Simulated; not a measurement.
# HfB2/SiC/Mg: conductance for both polarities, part 2 of 3

Wanted: the change of resistance of HfB2/SiC/Mg with the barrier's polarity. The lower electrode is HfB2 AlB2(0001), the upper one Mg hcp(0001); the barrier is SiC zinc blende(111) (whole bilayers). In the first transport cell, after relaxation, the nearest pair of electrode and barrier is Hf–C at 2.19 Å, along the normal, at the lower face and Mg–Si at 3.02 Å, at a slant, at the upper one. All share a net of side 3.15 Å, which strains the lower electrode by +0.0 %, the upper one by -1.2 % and the barrier by +1.7 %, against typed lattice constants near PBE's. The first steps treat the bulk electrodes alone.

PBE DFT, plane waves, PAW files (the session's first sound run).

So far, transmission at the Fermi level (a spin, zone mean): step 5 (the open system: T(E), polarity C face on the lower …) 5.3e-5. Also channels of the lower lead: step 5 0.340.

### Step 6. Conductance, polarity C face on the lower electrode, gap between the electrodes 12.76 Å

The conductance needs T(E) within ten thermal energies of the Fermi level, on steps under 1.5 kT, and a finer mesh (30×30), since the current can rest on few wavevectors.

The input, input.yaml:

```yaml
crystal:
  lattice:
    - [3.15, 0.0, 0.0]
    - [-1.575, 2.7279800219, 0.0]
    - [0.0, 0.0, 70.1608252226]
  atoms:
    - { symbol: Hf, position: [0.0, 0.0, 0.0997707763] }
    - { symbol: B, position: [0.33333333, 0.66666667, 0.124608573] }
    - { symbol: B, position: [0.66666667, 0.33333333, 0.124608573] }
    - { symbol: Hf, position: [0.0, 0.0, 0.1494463697] }
    - { symbol: B, position: [0.33333333, 0.66666667, 0.1742841663] }
    - { symbol: B, position: [0.66666667, 0.33333333, 0.1742841663] }
    - { symbol: Hf, position: [0.0, 0.0, 0.199121963] }
    - { symbol: B, position: [0.33333333, 0.66666667, 0.2239597597] }
[... 23 atom lines left out ...]
    - { symbol: Mg, position: [0.33333333, 0.66666667, 0.7892577701] }
    - { symbol: Mg, position: [0.66666667, 0.33333333, 0.8262482546] }
    - { symbol: Mg, position: [0.33333333, 0.66666667, 0.8632387391] }
    - { symbol: Mg, position: [0.66666667, 0.33333333, 0.9002292237] }
kpoints:
  mp_grid: { grid: [12, 12, 1] }
scf:
  occupations: { method: fermi_dirac, width: 0.1 }
  max_iter: 150
hamiltonian:
  xc: pbe
output:
  transmission:
    kmesh: [30, 30]
    e_range: [-0.26, 0.27]
    de: 0.0375
    leads: [[6, 9], [29, 31]]
```

Run with:

```console
dft run input.yaml --threads 4 --pin off --max-ram 10240MiB --backend cpu --events-out ev --progress --plain --runs-dir out
```

It took 3.6 min on 4 threads of Arm Neoverse V1, shared host; peak memory 3.4 GiB; 13 min of CPU time.

This step gave:

```
transmission at the Fermi level (a spin, zone mean) : 2.28e-4
channels of the lower lead                          : 0.3211
channels of the upper lead                          : 0.8544
ballistic conductance of the lower lead             : 2.91e14 S/m²
ballistic conductance of the upper lead             : 7.81e14 S/m²
junction conductance                                : 2.58e11 S/m²
error estimates by source, in the log's order       : 0.4, 0.2, 39.5, 175, 111.8 %
resistance-area product beyond the leads            : 3.872 Ω um²
```

One spin. The transmission, zone mean by energy, zero at the Fermi level:

```tsv
energy (eV)	transmission, zone mean
-0.260	2.2e-4
-0.223	1.9e-4
-0.185	1.2e-4
-0.147	1.5e-4
-0.110	1.8e-4
-0.072	2.0e-4
-0.035	2.1e-4
0.003	2.3e-4
0.040	3.9e-4
0.077	5.4e-4
0.115	6.8e-4
0.152	8.6e-4
0.190	0.00104
0.228	0.00130
0.265	0.00154
```

One spin. Open channels, zone mean against energy, zero at the Fermi level:

```tsv
energy (eV)	lower lead	upper lead
-0.260	0.188	0.801
-0.223	0.208	0.834
-0.185	0.201	0.861
-0.147	0.228	0.888
-0.110	0.268	0.854
-0.072	0.281	0.821
-0.035	0.308	0.874
0.003	0.321	0.854
0.040	0.334	0.908
0.077	0.328	0.921
0.115	0.328	0.908
0.152	0.408	0.868
0.190	0.421	0.921
0.228	0.401	0.981
0.265	0.401	1.00
```

Transmission over k1 and k2. At 0.0025 eV from the Fermi level.

Ten even steps from '0' (0.00 × 1e-3) to '9' (4.27 × 1e-3), each cell a mean:
```
000000050600000000000000000000
000000001500000000000000000000
000000000530000000000000000000
300000000000000000000300000000
440000000002000000000800000000
112100000000000000000300100000
641450000000100000003614600000
000010110000101000020100000000
000000000102100120100000000000
000000000002100001100000000000
000000000000100100200000000000
000000000000210000120000000000
000000000000102100120100000000
000000000002000021200002100000
300000320510000000000000005202
400000420420000000000000002322
100000000700000000020000000005
600000000600000000000000000000
000000000000000000003300000000
000000000000000000000600000000
000000000000000000000413000000
000000800800000000000901800000
```
Columns: k1 (b1) from -0.5 to 0.467; rows upwards: k2 (b2) from -0.5 to 0.467.

G = 2.6e11 S/m² (1/G = 3.87 Ω µm²). The largest error estimate is 175 %, from the leads' potential steps. In the worse lead the potential repeats within 140 meV, which the program flags as too much for a lead, so G carries that doubt. By hand, Landauer's formula with T at one energy: G = (e²/h) ΣT / A = 3.874e-5 S × 4.6e-4 / 8.593 Å² = 2.1e11 S/m², with T summed over both spins. The printed value averages T over the Fermi window and is 1.3 times this.

### Step 7. Relaxation, box 42.3 Å, polarity Si face on the lower electrode

This step: PBE DFT, plane waves, PAW files.

System of this step: HfB2/SiC/Mg. The cell holds 18 atoms: 4 B, 2 Hf, 4 Si, 4 C and 4 Mg. Its edges and angles: a = 3.150 Å, b = 3.150 Å, c = 42.339 Å, α = 90.0°, β = 90.0°, γ = 120.0°. Vacuum lies along c.

The new interface needs a relaxation of its own, since bond lengths at the faces set the dipole and the overlap. A short slab in vacuum serves: only the barrier and the layers next to it are taken over, and later cells can add or drop layers in the barrier's middle. The dipole correction removes the field that unlike faces would set up across the vacuum.

The input, input.yaml:

```yaml
crystal:
  lattice:
    - [3.15, 0.0, 0.0]
    - [-1.575, 2.7279800219, 0.0]
    - [0.0, 0.0, 42.3387015046]
  atoms:
    - { symbol: B, position: [0.33333333, 0.66666667, 0.1889524174] }
    - { symbol: B, position: [0.66666667, 0.33333333, 0.1889524174] }
    - { symbol: Hf, position: [0.0, 0.0, 0.2301676635] }
    - { symbol: B, position: [0.33333333, 0.66666667, 0.2713829095] }
    - { symbol: B, position: [0.66666667, 0.33333333, 0.2713829095] }
    - { symbol: Hf, position: [0.0, 0.0, 0.3125981556] }
    - { symbol: Si, position: [0.0, 0.0, 0.3813295974] }
    - { symbol: C, position: [0.66666667, 0.33333333, 0.3960830916] }
    - { symbol: Si, position: [0.66666667, 0.33333333, 0.4403435741] }
    - { symbol: C, position: [0.33333333, 0.66666667, 0.4550970683] }
    - { symbol: Si, position: [0.33333333, 0.66666667, 0.4993575508] }
    - { symbol: C, position: [0.0, 0.0, 0.514111045] }
    - { symbol: Si, position: [0.0, 0.0, 0.5583715275] }
    - { symbol: C, position: [0.66666667, 0.33333333, 0.5731250216] }
    - { symbol: Mg, position: [0.66666667, 0.33333333, 0.6255593175] }
    - { symbol: Mg, position: [0.33333333, 0.66666667, 0.6873887392] }
    - { symbol: Mg, position: [0.66666667, 0.33333333, 0.7492181609] }
    - { symbol: Mg, position: [0.33333333, 0.66666667, 0.8110475826] }
kpoints:
  mp_grid: { grid: [8, 8, 1] }
scf:
  occupations: { method: fermi_dirac, width: 0.1 }
  max_iter: 150
hamiltonian:
  xc: pbe
efield:
  axis: 3
  dipole_correction: true
relax:
  f_tol: 0.04
  max_steps: 90
output:
  forces: true
```

It took 36 s on 4 threads; peak memory 1.1 GiB.

Relaxation path:

```tsv
step	energy less that of the first step (eV)	largest force component (eV/Å)
1	0.0000	1.7013
2	-0.1515	0.7045
3	-0.1758	0.3243
4	-0.1842	0.0679
5	-0.1845	0.0035
```

The run keeps the 6 symmetry operations that it works with, so distortions that break them were not tested.

The atoms that moved most (Å):

```tsv
atom	dx	dy	dz	length
Mg17	0.000	0.000	-0.216	0.216
Mg18	0.000	0.000	-0.212	0.212
Mg16	0.000	0.000	-0.142	0.142
B2	0.000	0.000	0.132	0.132
B1	0.000	0.000	0.132	0.132
Si13	0.000	0.000	0.097	0.097
Mg15	0.000	0.000	-0.061	0.061
Si11	0.000	0.000	0.059	0.059
```

This step gave:

```yaml
free_energy: -43310.8643 eV
fermi_energy: 5.117 eV
```

The largest force component on a free atom ends at 0.0035 eV/Å. At one or more of this run's solves the program warned of density in the dipole ramp over its bound, where dipole, forces and levels can be off.

### Step 8. Transmission over a wide range of energy, polarity Si face on the lower electrode, gap between the electrodes 13.16 Å

This step: PBE DFT, plane waves, PAW files; ballistic transmission by layer matching between semi-infinite leads.

System of this step: HfB2/SiC/Mg. The cell holds 35 atoms: 6 Hf, 10 B, 4 Si, 4 C and 11 Mg. Its edges and angles: a = 3.150 Å, b = 3.150 Å, c = 70.464 Å, α = 90.0°, β = 90.0°, γ = 120.0°. Regions: left electrode, 16 atoms (6 Hf and 10 B); barrier, 8 atoms (4 Si and 4 C); right electrode, 11 atoms (11 Mg). Vacuum lies along c.

A wide window again for the changed junction, to set beside the first polarity.

The input, input.yaml:

```yaml
crystal:
  lattice:
    - [3.15, 0.0, 0.0]
    - [-1.575, 2.7279800219, 0.0]
    - [0.0, 0.0, 70.4638557683]
  atoms:
    - { symbol: Hf, position: [0.0, 0.0, 0.0993417111] }
    - { symbol: B, position: [0.33333333, 0.66666667, 0.1240726925] }
    - { symbol: B, position: [0.66666667, 0.33333333, 0.1240726925] }
    - { symbol: Hf, position: [0.0, 0.0, 0.148803674] }
    - { symbol: B, position: [0.33333333, 0.66666667, 0.1735346555] }
    - { symbol: B, position: [0.66666667, 0.33333333, 0.1735346555] }
    - { symbol: Hf, position: [0.0, 0.0, 0.1982656369] }
    - { symbol: B, position: [0.33333333, 0.66666667, 0.2229966184] }
[... 23 atom lines left out ...]
    - { symbol: Mg, position: [0.33333333, 0.66666667, 0.7901640692] }
    - { symbol: Mg, position: [0.66666667, 0.33333333, 0.8269954758] }
    - { symbol: Mg, position: [0.33333333, 0.66666667, 0.8638268824] }
    - { symbol: Mg, position: [0.66666667, 0.33333333, 0.9006582889] }
kpoints:
  mp_grid: { grid: [12, 12, 1] }
scf:
  occupations: { method: fermi_dirac, width: 0.1 }
  max_iter: 150
hamiltonian:
  xc: pbe
output:
  transmission:
    kmesh: [12, 12]
    e_range: [-2.5, 2.5]
    de: 0.1
    leads: [[6, 9], [29, 31]]
  dos: { projected: true, e_range: [-6, 5], de: 0.05 }
  write_potential: true
  write_density: true
  volumetric_format: npy
```

Elapsed: 3.8 min, on 4 threads; peak memory 4 GiB; 14 min of CPU time.

Numbers from this step:

```
free energy                                         : -120609.5811 eV
Fermi energy                                        : 8.745 eV
transmission at the Fermi level (a spin, zone mean) : 0.01075
channels of the lower lead                          : 0.3403
channels of the upper lead                          : 0.7569
potential step in the lower lead                    : 137.1 meV
potential step in the upper lead                    : 11.1 meV
```

One spin. The transmission, zone mean by energy, zero at the Fermi level:

```tsv
energy (eV)	transmission, zone mean
-2.50	0.0151
-2.40	0.123
-2.30	0.0818
-2.20	0.0951
-2.00	0.0709
-1.90	0.0851
-1.80	0.0793
-1.60	0.0762
-1.50	0.0403
-1.30	0.0434
-1.10	0.106
-0.90	0.170
-0.80	0.118
-0.60	0.0881
-0.40	0.0908
-0.30	0.0806
-0.10	0.0202
0.00	0.0108
0.10	0.00610
0.30	0.00331
0.40	0.00173
0.60	0.00172
0.80	0.00103
0.90	8.6e-4
1.10	7.8e-4
1.30	7.7e-4
1.50	0.00113
1.60	0.00206
1.80	0.0137
2.00	0.0371
2.20	0.0336
2.30	0.0333
2.50	0.0296
```

One spin. The open channels, zone mean by energy, zero at the Fermi level:

```tsv
energy (eV)	lower lead	upper lead
-2.50	0.646	0.840
-2.40	0.729	0.840
-2.20	0.771	0.840
-2.10	0.854	0.861
-2.00	0.854	0.882
-1.80	0.812	0.965
-1.70	0.729	1
-1.60	0.854	1
-1.40	0.521	1
-1.30	0.604	0.965
-1.10	0.632	1.05
-1.00	0.632	1.01
-0.90	0.632	1.05
-0.70	0.465	0.757
-0.60	0.257	0.715
-0.50	0.215	0.757
-0.30	0.257	0.924
-0.20	0.340	0.882
-0.10	0.340	1.01
0.00	0.340	0.757
0.10	0.340	0.840
0.20	0.340	0.924
0.30	0.507	0.896
0.50	0.688	0.896
0.60	0.604	1.27
0.70	0.688	1.17
0.90	0.688	1.44
1.00	1.02	1.35
1.10	1.03	1.40
1.30	1.20	1.23
1.40	1.33	1.27
1.60	1.66	1.23
1.70	1.62	1.27
1.80	1.73	1.30
2.00	1.60	1.30
2.10	1.69	1.34
2.20	1.75	1.38
2.40	1.66	1.42
2.50	1.70	1.55
```

Transmission over k1 and k2. At 0.0000 eV from the Fermi level.

Values, 12 rows by 12 columns:
```
0.000 0.000 0.000 0.000 0.000 0.000 0.000 0.000 0.000 0.000 0.000 0.000
0.000 0.000 0.000 0.000 0.000 0.000 0.000 0.000 0.000 0.000 0.000 0.000
0.000 0.000 0.000 0.000 0.000 0.000 0.000 0.000 0.000 0.000 0.000 0.000
0.000 0.000 0.000 0.000 0.000 0.132 0.000 0.000 0.000 0.000 0.000 0.000
0.000 0.000 0.000 0.000 0.132 0.102 0.102 0.132 0.000 0.000 0.000 0.000
0.000 0.000 0.000 0.000 0.000 0.102 0.146 0.102 0.000 0.000 0.000 0.000
0.000 0.000 0.000 0.000 0.000 0.132 0.102 0.102 0.132 0.000 0.000 0.000
0.000 0.000 0.000 0.000 0.000 0.000 0.000 0.132 0.000 0.000 0.000 0.000
0.000 0.000 0.000 0.000 0.000 0.000 0.000 0.000 0.000 0.000 0.000 0.000
0.000 0.000 0.000 0.000 0.000 0.000 0.000 0.000 0.000 0.000 0.000 0.000
0.000 0.000 0.000 0.000 0.000 0.000 0.000 0.000 0.000 0.000 0.000 0.000
0.000 0.000 0.000 0.000 0.000 0.000 0.000 0.000 0.000 0.000 0.000 0.000
```
Columns: k1 (b1) from -0.5 to 0.417; rows upwards: k2 (b2) from -0.5 to 0.417.

Open channels of the lower lead over k1 and k2. At 0.0000 eV from the Fermi level.

Values, 12 rows by 12 columns:
```
0.00 0.00 0.00 0.00 0.00 0.00 0.00 0.00 1.00 0.00 0.00 1.00
1.00 0.00 0.00 0.00 2.00 0.00 0.00 0.00 1.00 0.00 0.00 0.00
0.00 0.00 0.00 0.00 0.00 0.00 0.00 0.00 0.00 0.00 0.00 0.00
1.00 0.00 2.00 0.00 0.00 2.00 0.00 0.00 2.00 0.00 1.00 1.00
0.00 0.00 0.00 0.00 2.00 1.00 1.00 2.00 0.00 0.00 0.00 0.00
0.00 0.00 0.00 0.00 0.00 1.00 1.00 1.00 0.00 0.00 0.00 0.00
0.00 0.00 0.00 0.00 0.00 2.00 1.00 1.00 2.00 0.00 0.00 0.00
1.00 1.00 1.00 0.00 2.00 0.00 0.00 2.00 0.00 0.00 2.00 0.00
0.00 0.00 0.00 0.00 0.00 0.00 0.00 0.00 0.00 0.00 0.00 0.00
1.00 0.00 0.00 0.00 1.00 0.00 0.00 0.00 2.00 0.00 0.00 0.00
0.00 1.00 0.00 0.00 1.00 0.00 0.00 0.00 0.00 0.00 0.00 0.00
0.00 0.00 1.00 0.00 1.00 0.00 0.00 0.00 1.00 0.00 1.00 0.00
```
Columns: k1 (b1) from -0.5 to 0.417; rows upwards: k2 (b2) from -0.5 to 0.417.

Open channels of the upper lead over k1 and k2. At 0.0000 eV from the Fermi level.

Ten even steps from '0' (0.00) to '9' (3.00):
```
603333060000
033000330090
330333303300
030333330300
630333333036
603333333330
663033333303
000303333303
300330333303
009003300033
600006033330
660306660306
```
Columns: k1 (b1) from -0.5 to 0.417; rows upwards: k2 (b2) from -0.5 to 0.417.

Projected DOS an atom over height of the atomic layer and energy from the Fermi level. Layers: Hf B2 Hf B2 Hf B2 Hf B2 Hf B2 Hf Si C Si C Si C Si C Mg Mg Mg Mg Mg Mg Mg Mg Mg Mg Mg; projections on atoms miss part of the total, and the computed bands can run out at the top of the range; a column is the mean of 2 neighbouring layers, the last of those left over.

Ten even steps from '0' (0.01 states/eV) to '9' (0.98 states/eV), each cell a mean:
```
777677322100000
566667221000000
556556111000000
655546111000000
744444000000000
744443000000000
533432000000000
533332000000011
411114000111111
611119000111111
910014111210111
311129323511111
322225334611212
542345344522222
444444454422222
345554455422223
455553555423222
466763544322222
344443443322222
333332333222222
333332222222211
222221112111111
```
Columns: height of the atomic layer (Å) from 7.87 to 62.2 (not evenly spaced); rows upwards: energy from the Fermi level (eV) from -6 to 5.

At the Fermi level the transmission is 0.011, as a zone mean for one spin on this coarse mesh. At the Fermi level the layers of this cell's barrier hold from 0.0078 to 0.27 states an eV and atom. In the worse lead the potential repeats within 137 meV, which the program flags as too much for a lead, so G carries that doubt.

### Step 9. Conductance, polarity Si face on the lower electrode, gap between the electrodes 13.16 Å

The conductance of the changed junction, on the mesh and energies of the first conductance run.

Edit input.yaml of step 8 so:

```diff
@@ -50,9 +50,5 @@
   transmission:
-    kmesh: [12, 12]
-    e_range: [-2.5, 2.5]
-    de: 0.1
+    kmesh: [30, 30]
+    e_range: [-0.26, 0.27]
+    de: 0.0375
     leads: [[6, 9], [29, 31]]
-  dos: { projected: true, e_range: [-6, 5], de: 0.05 }
-  write_potential: true
-  write_density: true
-  volumetric_format: npy
```

The job ended after 3.7 min (4 threads; peak memory 3.4 GiB; 14 min of CPU time).

Numbers from this step:

```
transmission at the Fermi level (a spin, zone mean) : 0.01059
channels of the lower lead                          : 0.3411
channels of the upper lead                          : 0.8544
ballistic conductance of the lower lead             : 2.88e14 S/m²
junction conductance                                : 1.01e13 S/m²
error estimates by source, in the log's order       : 1.6, 0, 20.8, 128.9, 49.3 %
resistance-area product beyond the leads            : 0.09657 Ω um²
```

One spin. Table of transmission, zone mean by energy, zero at the Fermi level:

```tsv
energy (eV)	transmission, zone mean
-0.260	0.0487
-0.223	0.0393
-0.185	0.0320
-0.147	0.0257
-0.110	0.0230
-0.072	0.0171
-0.035	0.0142
0.003	0.0106
0.040	0.00769
0.077	0.00567
0.115	0.00451
0.152	0.00588
0.190	0.00423
0.228	0.00346
0.265	0.00373
```

(Continued in part 3 of 3.)

[Logs are printed without paths, hosts, clocks, repeated set-up lines and the standing remarks that a program may print on its own settings, such as how far it seeks lower states.]

[Hosts, paths, dates, database ids (printed as entryN), source tags and the programs' standing remarks are cut or masked in the printed files.]
